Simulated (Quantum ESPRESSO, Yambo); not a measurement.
# A GW chain in Yambo: Te2W (2H monolayer), part 2 of 3

Wanted: ground state, empty states, screening and self-energy for Te2W (2H monolayer).

Quantum ESPRESSO 7.5 and Yambo 5.3.0; PBE and many-body steps on it, plane waves. Known limits of the many-body steps: not at the basis limit; no spin-orbit coupling.

So far. Step 2 (Ground state): The gap is direct, at (0.333, 0.333, 0.000). Step 3 (Bands along the symmetry lines): The gap is 1.052 eV, as in the run before at this level.

### Step 4. Empty states on the mesh, 6×6×1 mesh, 84 bands

Level of this step: DFT, PBE, plane waves, norm-conserving pseudopotentials (Quantum ESPRESSO).

The sums over transitions need many empty states on a uniform mesh; this step solves for them.

Contents of pw.in:

```
&control
  calculation = 'nscf'
  prefix = 'x'
  outdir = 'o'
  pseudo_dir = 'pseudo'
/
&system
  ibrav = 0
  nat = 3
  ntyp = 2
  ecutwfc = 88.0
  nbnd = 84
  force_symmorphic = .true.
/
&electrons
  conv_thr = 1e-9
  electron_maxstep = 80
  diago_full_acc = .true.
  diago_thr_init = 5e-6
/
ATOMIC_SPECIES
  W 183.84 W.upf
  Te 127.6 Te.upf
CELL_PARAMETERS angstrom
  3.5631802656 0.0000000001 0.0000000000
  -1.7815901329 3.0858046283 0.0000000000
  0.0000000000 0.0000000000 17.0000000000
ATOMIC_POSITIONS crystal
  W 0.3333333333 0.6666666667 0.5000000000
  Te 0.6666666667 0.3333333333 0.6068177058
  Te 0.6666666667 0.3333333333 0.3931822942
K_POINTS automatic
  6 6 1 0 0 0
```

Run with:

```bash
> OMP_NUM_THREADS=1 mpirun -n 4 pw.x -nk 4 -in pw.in > pw.out
```

Output:

```text
[banner, memory and clock lines left out]
Program PWSCF v.7.5 starts

     Atomic positions and unit cell read from directory:
     o/x.save/

     Message from routine setup:
     using ibrav=0 with symmetry is DISCOURAGED, use correct ibrav instead

     G-vector sticks info

     bravais-lattice index     =            0
     lattice parameter (alat)  =       6.7334  a.u.
     unit-cell volume          =    1261.3969 (a.u.)^3
     number of atoms/cell      =            3
     number of atomic types    =            2
     number of electrons       =        62.00
     number of Kohn-Sham states=           84
     kinetic-energy cutoff     =      88.0000  Ry
     charge density cutoff     =     352.0000  Ry
     Exchange-correlation= PBE
                           (   1   4   3   4   0   0   0)

     celldm(1)=   6.733435  celldm(2)=   0.000000  celldm(3)=   0.000000
     celldm(4)=   0.000000  celldm(5)=   0.000000  celldm(6)=   0.000000

     crystal axes: (cart. coord. in units of alat)
               a(1) = (   1.000000   0.000000   0.000000 )
               a(2) = (  -0.500000   0.866025   0.000000 )
               a(3) = (   0.000000   0.000000   4.771019 )

     reciprocal axes: (cart. coord. in units 2 pi/alat)
               b(1) = (  1.000000  0.577350 -0.000000 )
               b(2) = ( -0.000000  1.154701  0.000000 )
               b(3) = (  0.000000 -0.000000  0.209599 )
     Pseudo is Norm-conserving + core correction, Zval = 14.0
     Generated using ONCVPSP code by D. R. Hamann
     Using radial grid of 1396 points,  8 beta functions with:
     Pseudo is Norm-conserving + core correction, Zval = 24.0
     Generated using ONCVPSP code by D. R. Hamann
     Using radial grid of 1294 points,  8 beta functions with:
     W                14.00   183.84000     W ( 1.00)
     Te               24.00   127.60000     Te( 1.00)

     12 Sym. Ops. (no inversion) found

   Cartesian axes

     site n.     atom                  positions (alat units)
         1        W      tau(   1) = (  -0.0000000   0.5773503   2.3855094  )
         2        Te     tau(   2) = (   0.5000000   0.2886751   2.8951387  )
         3        Te     tau(   3) = (   0.5000000   0.2886751   1.8758801  )

     number of k points=     7
                       cart. coord. in units 2pi/alat
        k(    1) = (   0.0000000   0.0000000   0.0000000), wk =   0.0555556
        k(    2) = (  -0.0000000   0.1924501   0.0000000), wk =   0.3333333
        k(    3) = (  -0.0000000   0.3849002   0.0000000), wk =   0.3333333
        k(    4) = (   0.0000000  -0.5773503   0.0000000), wk =   0.1666667
        k(    5) = (   0.1666667   0.2886751   0.0000000), wk =   0.3333333
        k(    6) = (   0.1666667   0.4811252   0.0000000), wk =   0.6666667
        k(    7) = (   0.3333333   0.5773503   0.0000000), wk =   0.1111111

     Dense  grid:   140513 G-vectors     FFT dimensions: (  45,  45, 192)

     The potential is recalculated from file :
     o/x.save/charge-density

     Starting wfcs are   36 randomized atomic wfcs +   48 random wfcs

     Band Structure Calculation

     End of band structure calculation

          k = 0.0000 0.0000 0.0000 ( 17489 PWs)   bands (ev):

  -156.3915-156.3915-106.4379-106.4379-106.4379-106.4379-106.3765-106.3764
   -71.1047 -35.2972 -35.2812 -35.2812 -33.7290 -33.7290 -33.7190 -33.7190
   -33.6732 -33.6732 -33.6637 -33.6623 -33.6623 -33.6554 -10.0617  -8.9131
    -2.6471   0.9335   1.0931   1.0931   1.9904   1.9904   2.3958   5.9124
[...]
24.4309  25.0527  25.1115  25.1118

          k =-0.0000 0.1925 0.0000 ( 17517 PWs)   bands (ev):

  -156.3915-156.3915-106.4380-106.4380-106.4379-106.4379-106.3765-106.3764
[...]
25.6962  25.7838  26.0257  26.0577

          k =-0.0000 0.3849 0.0000 ( 17580 PWs)   bands (ev):

  -156.3915-156.3915-106.4381-106.4381-106.4380-106.4380-106.3765-106.3764
[...]
20.6617  20.8139  21.6904  21.6975  21.9332  22.0150  22.6088  22.8262
    22.8952  22.9866  23.3474  23.4465  24.0132  24.4999  24.7969  25.0285
    25.2816  25.8254  26.6910  26.8292

          k = 0.0000-0.5774 0.0000 ( 17584 PWs)   bands (ev):

     [... further k-points ...]

     highest occupied, lowest unoccupied level (ev):     2.9039    3.9555

     XML data file, pseudopotentials, collected wavefunctions
```

Run time: 46 s. Hardware: 4 MPI ranks of Intel Xeon Platinum 8259CL at 2.50GHz (Skylake/Cascade Lake), shared host; peak memory 0.96 GiB; 3 min of CPU time.

This step gave:

```
gap                                                           : 1.052 eV
k of the valence top                                          : 0.3333, 0.3333, 0
k of the conduction bottom                                    : 0.3333, 0.3333, 0
least direct gap                                              : 1.052 eV
k points computed                                             : 7
lowest point of the top converged band, above the valence top : 22.21 eV
```

On this mesh the gap is 1.052 eV.

### Step 5. Conversion and set-up

This step: Yambo 5.3.0; conversion and set-up on PBE, plane waves, norm-conserving pseudopotentials.

The states are converted to the many-body program's format and the q mesh is built.

Run with:

```bash
> (cd o/x.save; p2y > p2y.log; mv SAVE ../..); yambo > setup.log
```

Output:

```text
 Yambo, version 5.3.0

 [02] CORE Variables Setup
 =========================

  [02.01] Unit cells
  ==================

  Cell kind             :  HCP
  Atoms in the cell     :  W  Te
  number of W  atoms    :  1
  number of Te atoms    :  2

  List of atomic masses
  Mass of W     :  183.8400
  Mass of Te    :  127.6000

  List of atomic coordinates    : [cc]
  W1       : -0.46265E-09   3.8876       16.063      order 1
  Te1       :   3.36672   1.94378  19.49423  order 2
  Te2       :   3.36672   1.94378  12.63112  order 3

  Alat factors          :   6.73343   5.83133  32.12534 [a.u.]
  Direct lattice volume :   1261.40    [a.u.]
  Direct lattice vectors:  A[ 1 ]  A[ 2 ]  A[ 3 ]
   A[ 1 ]:   1.0000      0.32406E-10   0.0000      [iru]
    6.7334      0.18897E-09   0.0000      [cc]
   A[ 2 ]: -0.500000  1.000000  0.000000  [iru]
  -3.366717  5.831326  0.000000  [cc]
   A[ 3 ]:  0.000000  0.000000  1.000000  [iru]
    0.00000   0.00000  32.12534  [cc]

  Recip. lattice volume :  0.196647 [a.u.]
  Recip. lattice vectors:  B[ 1 ]  B[ 2 ]  B[ 3 ]
   B[ 1 ]:  1.000000  0.500000  0.000000  [iku]
   0.933132  0.538744 -0.000000  [cc]
   B[ 2 ]: -0.32406E-10   1.0000       0.0000      [iku]
  -0.30240E-10   1.0775       0.0000      [cc]
   B[ 3 ]:  0.000000  0.000000  1.000000  [iku]
   0.000000 -0.000000  0.195583  [cc]

  [02.02] Symmetries
  ==================

  Inversion symmetry    : yes
  Spatial inversion     : no
  Inversion index       :  13
  K-space Time-reversal : yes
  Magnetic symmetries   : no
  Time-reversal derived K-space symmetries:  13  24
  Group table correct   : yes
  Symmetries units      :  [cc]

   [S  1]:   1.0000      0.29136E-26   0.0000      0.89767E-16   1.0000       0.0000       0.0000       0.0000       1.0000
   [S  2]:  -1.0000     -0.56130E-10   0.0000     -0.64813E-10   1.0000       0.0000       0.0000       0.0000      -1.0000
   [S  3]: -0.500000  0.866025  0.000000 -0.866025 -0.500000  0.000000  0.000000  0.000000  1.000000
[...]
[S  9]: -0.500000 -0.866025  0.000000  0.866025 -0.500000  0.000000  0.000000  0.000000 -1.000000
   [S 10]: -0.500000  0.866025  0.000000 -0.866025 -0.500000  0.000000  0.000000  0.000000 -1.000000
     [... 12 further rows ...]
   [S*23]: -0.500000 -0.866025 -0.000000 -0.866025  0.500000 -0.000000 -0.000000 -0.000000 -1.000000
   [S*24]: -0.500000  0.866025 -0.000000  0.866025  0.500000 -0.000000 -0.000000 -0.000000 -1.000000

  [02.03] Reciprocal space
  ========================

  nG shells         :   6379
  nG charge         :  140513
  nG WFs            :  21087
  nC WFs            :  17622
  G-vecs. in first 80 shells:  [ Number ]
     1    3    5    7    9   11   17   29   41
    43   55   67   69   81   83   95  107  109
   115  127  139  151  153  165  177  189  201
[...]
777   789   801   803   815   827   851   863
  ...
[...]
K/Q-points units:
  rlu = crystal or reduced units; cc = cartesian coordinates; iku = interal k-units

  K [1]          [rlu]:  0.000000  0.000000  0.000000
         WF components:  17489
  K [2]          [rlu]:  0.11301E-26  0.16667       0.0000
         WF components:  17517
  K [3]          [rlu]:  0.22601E-26  0.33333       0.0000
         WF components:  17580
  K [4]          [rlu]:  0.38529E-26 -0.50000       0.0000
         WF components:  17584
  K [5]          [rlu]:  0.166667  0.166667  0.000000
         WF components:  17576
  K [6]          [rlu]:  0.166667  0.333333  0.000000
         WF components:  17615
  K [7]          [rlu]:  0.333333  0.333333  0.000000
         WF components:  17622

  [02.05] Energies & Occupations
  ==============================

  [X] === General ===
  [X] Electronic Temperature                        :  0.000000  0.000000 [eV K]
  [X] Bosonic    Temperature                        :  0.000000  0.000000 [eV K]
  [X] Finite Temperature mode                       : no
  [X] El. density                                   :  0.33169E+24 [cm-3]
  [X] Fermi Level                                   :  2.903860 [eV]

  [X] === Gaps and Widths ===
  [X] Conduction Band Min                           :  1.051636 [eV]
  [X] Valence Band Max                              :  0.000000 [eV]
  [X] Filled Bands                                  :  31
  [X] Empty Bands                                   :   32   84
  [X] Direct Gap                                    :  1.051636 [eV]
  [X] Direct Gap localized at k                     :   7
  [X] Indirect Gap                                  :  1.051636 [eV]
  [X] Indirect Gap between kpts                     :   7   7
  [X] Last valence band width                       :  0.859824 [eV]
  [X] 1st conduction band width                     :  1.956921 [eV]

  E @ K [1]:  [eV]
  -159.2953 -159.2953 -109.3418 -109.3418 -109.3418 -109.3418 -109.2803 -109.2803
[...]
occ @ K [1]
[...]
E @ K [2]:  [eV]
[...]
occ @ K [2]
[...]
E @ K [3]:  [eV]
[...]
occ @ K [3]
[...]
E @ K [4]:  [eV]
[...]
occ @ K [4]
[...]
E @ K [5]:  [eV]
[...]
occ @ K [5]
[...]
E @ K [6]:  [eV]
[...]
occ @ K [6]
[...]
E @ K [7]:  [eV]
[...]
occ @ K [7]
[...]
0.000000  0.000000  0.000000  0.000000  0.000000  0.000000  0.000000  0.000000
   0.000000  0.000000  0.000000  0.000000  0.000000  0.000000  0.000000  0.000000

 [03] Transferred momenta grid and indexing
 ==========================================

 IBZ Q-points                                      :   7
 BZ  Q-points                                      :   36

 K/Q-points units:
 rlu = crystal or reduced units; cc = cartesian coordinates; iku = interal k-units

 Q [1]          [rlu]:  0.000000  0.000000  0.000000
 Q [2]          [rlu]:  0.17276E-16  0.16667       0.0000
 Q [3]          [rlu]:  0.34551E-16  0.33333       0.0000
 Q [4]          [rlu]: -0.51827E-16 -0.50000       0.0000
 Q [5]          [rlu]:  0.166667  0.166667  0.000000
 Q [6]          [rlu]:  0.166667  0.333333  0.000000
 Q [7]          [rlu]:  0.333333  0.333333  0.000000

  [03.01] X indexes
  =================

   [03.01.01] Sigma indexes
   ========================

 [06] Game Over & Game summary
```

(Continued in part 3 of 3.)

[Paths, hosts, dates, memory and timing lines, banners, echoed tables and standing remarks are left out of the program output.]

[Logs are printed without paths, hosts, clocks, repeated set-up lines and the standing remarks that a program may print on its own settings, such as how far it seeks lower states.]

[Runs of the session that timed out or met a known fault of the program may be left out.]

[Hosts, paths, dates, database ids (printed as entryN), source tags and the programs' standing remarks are cut or masked in the printed files.]
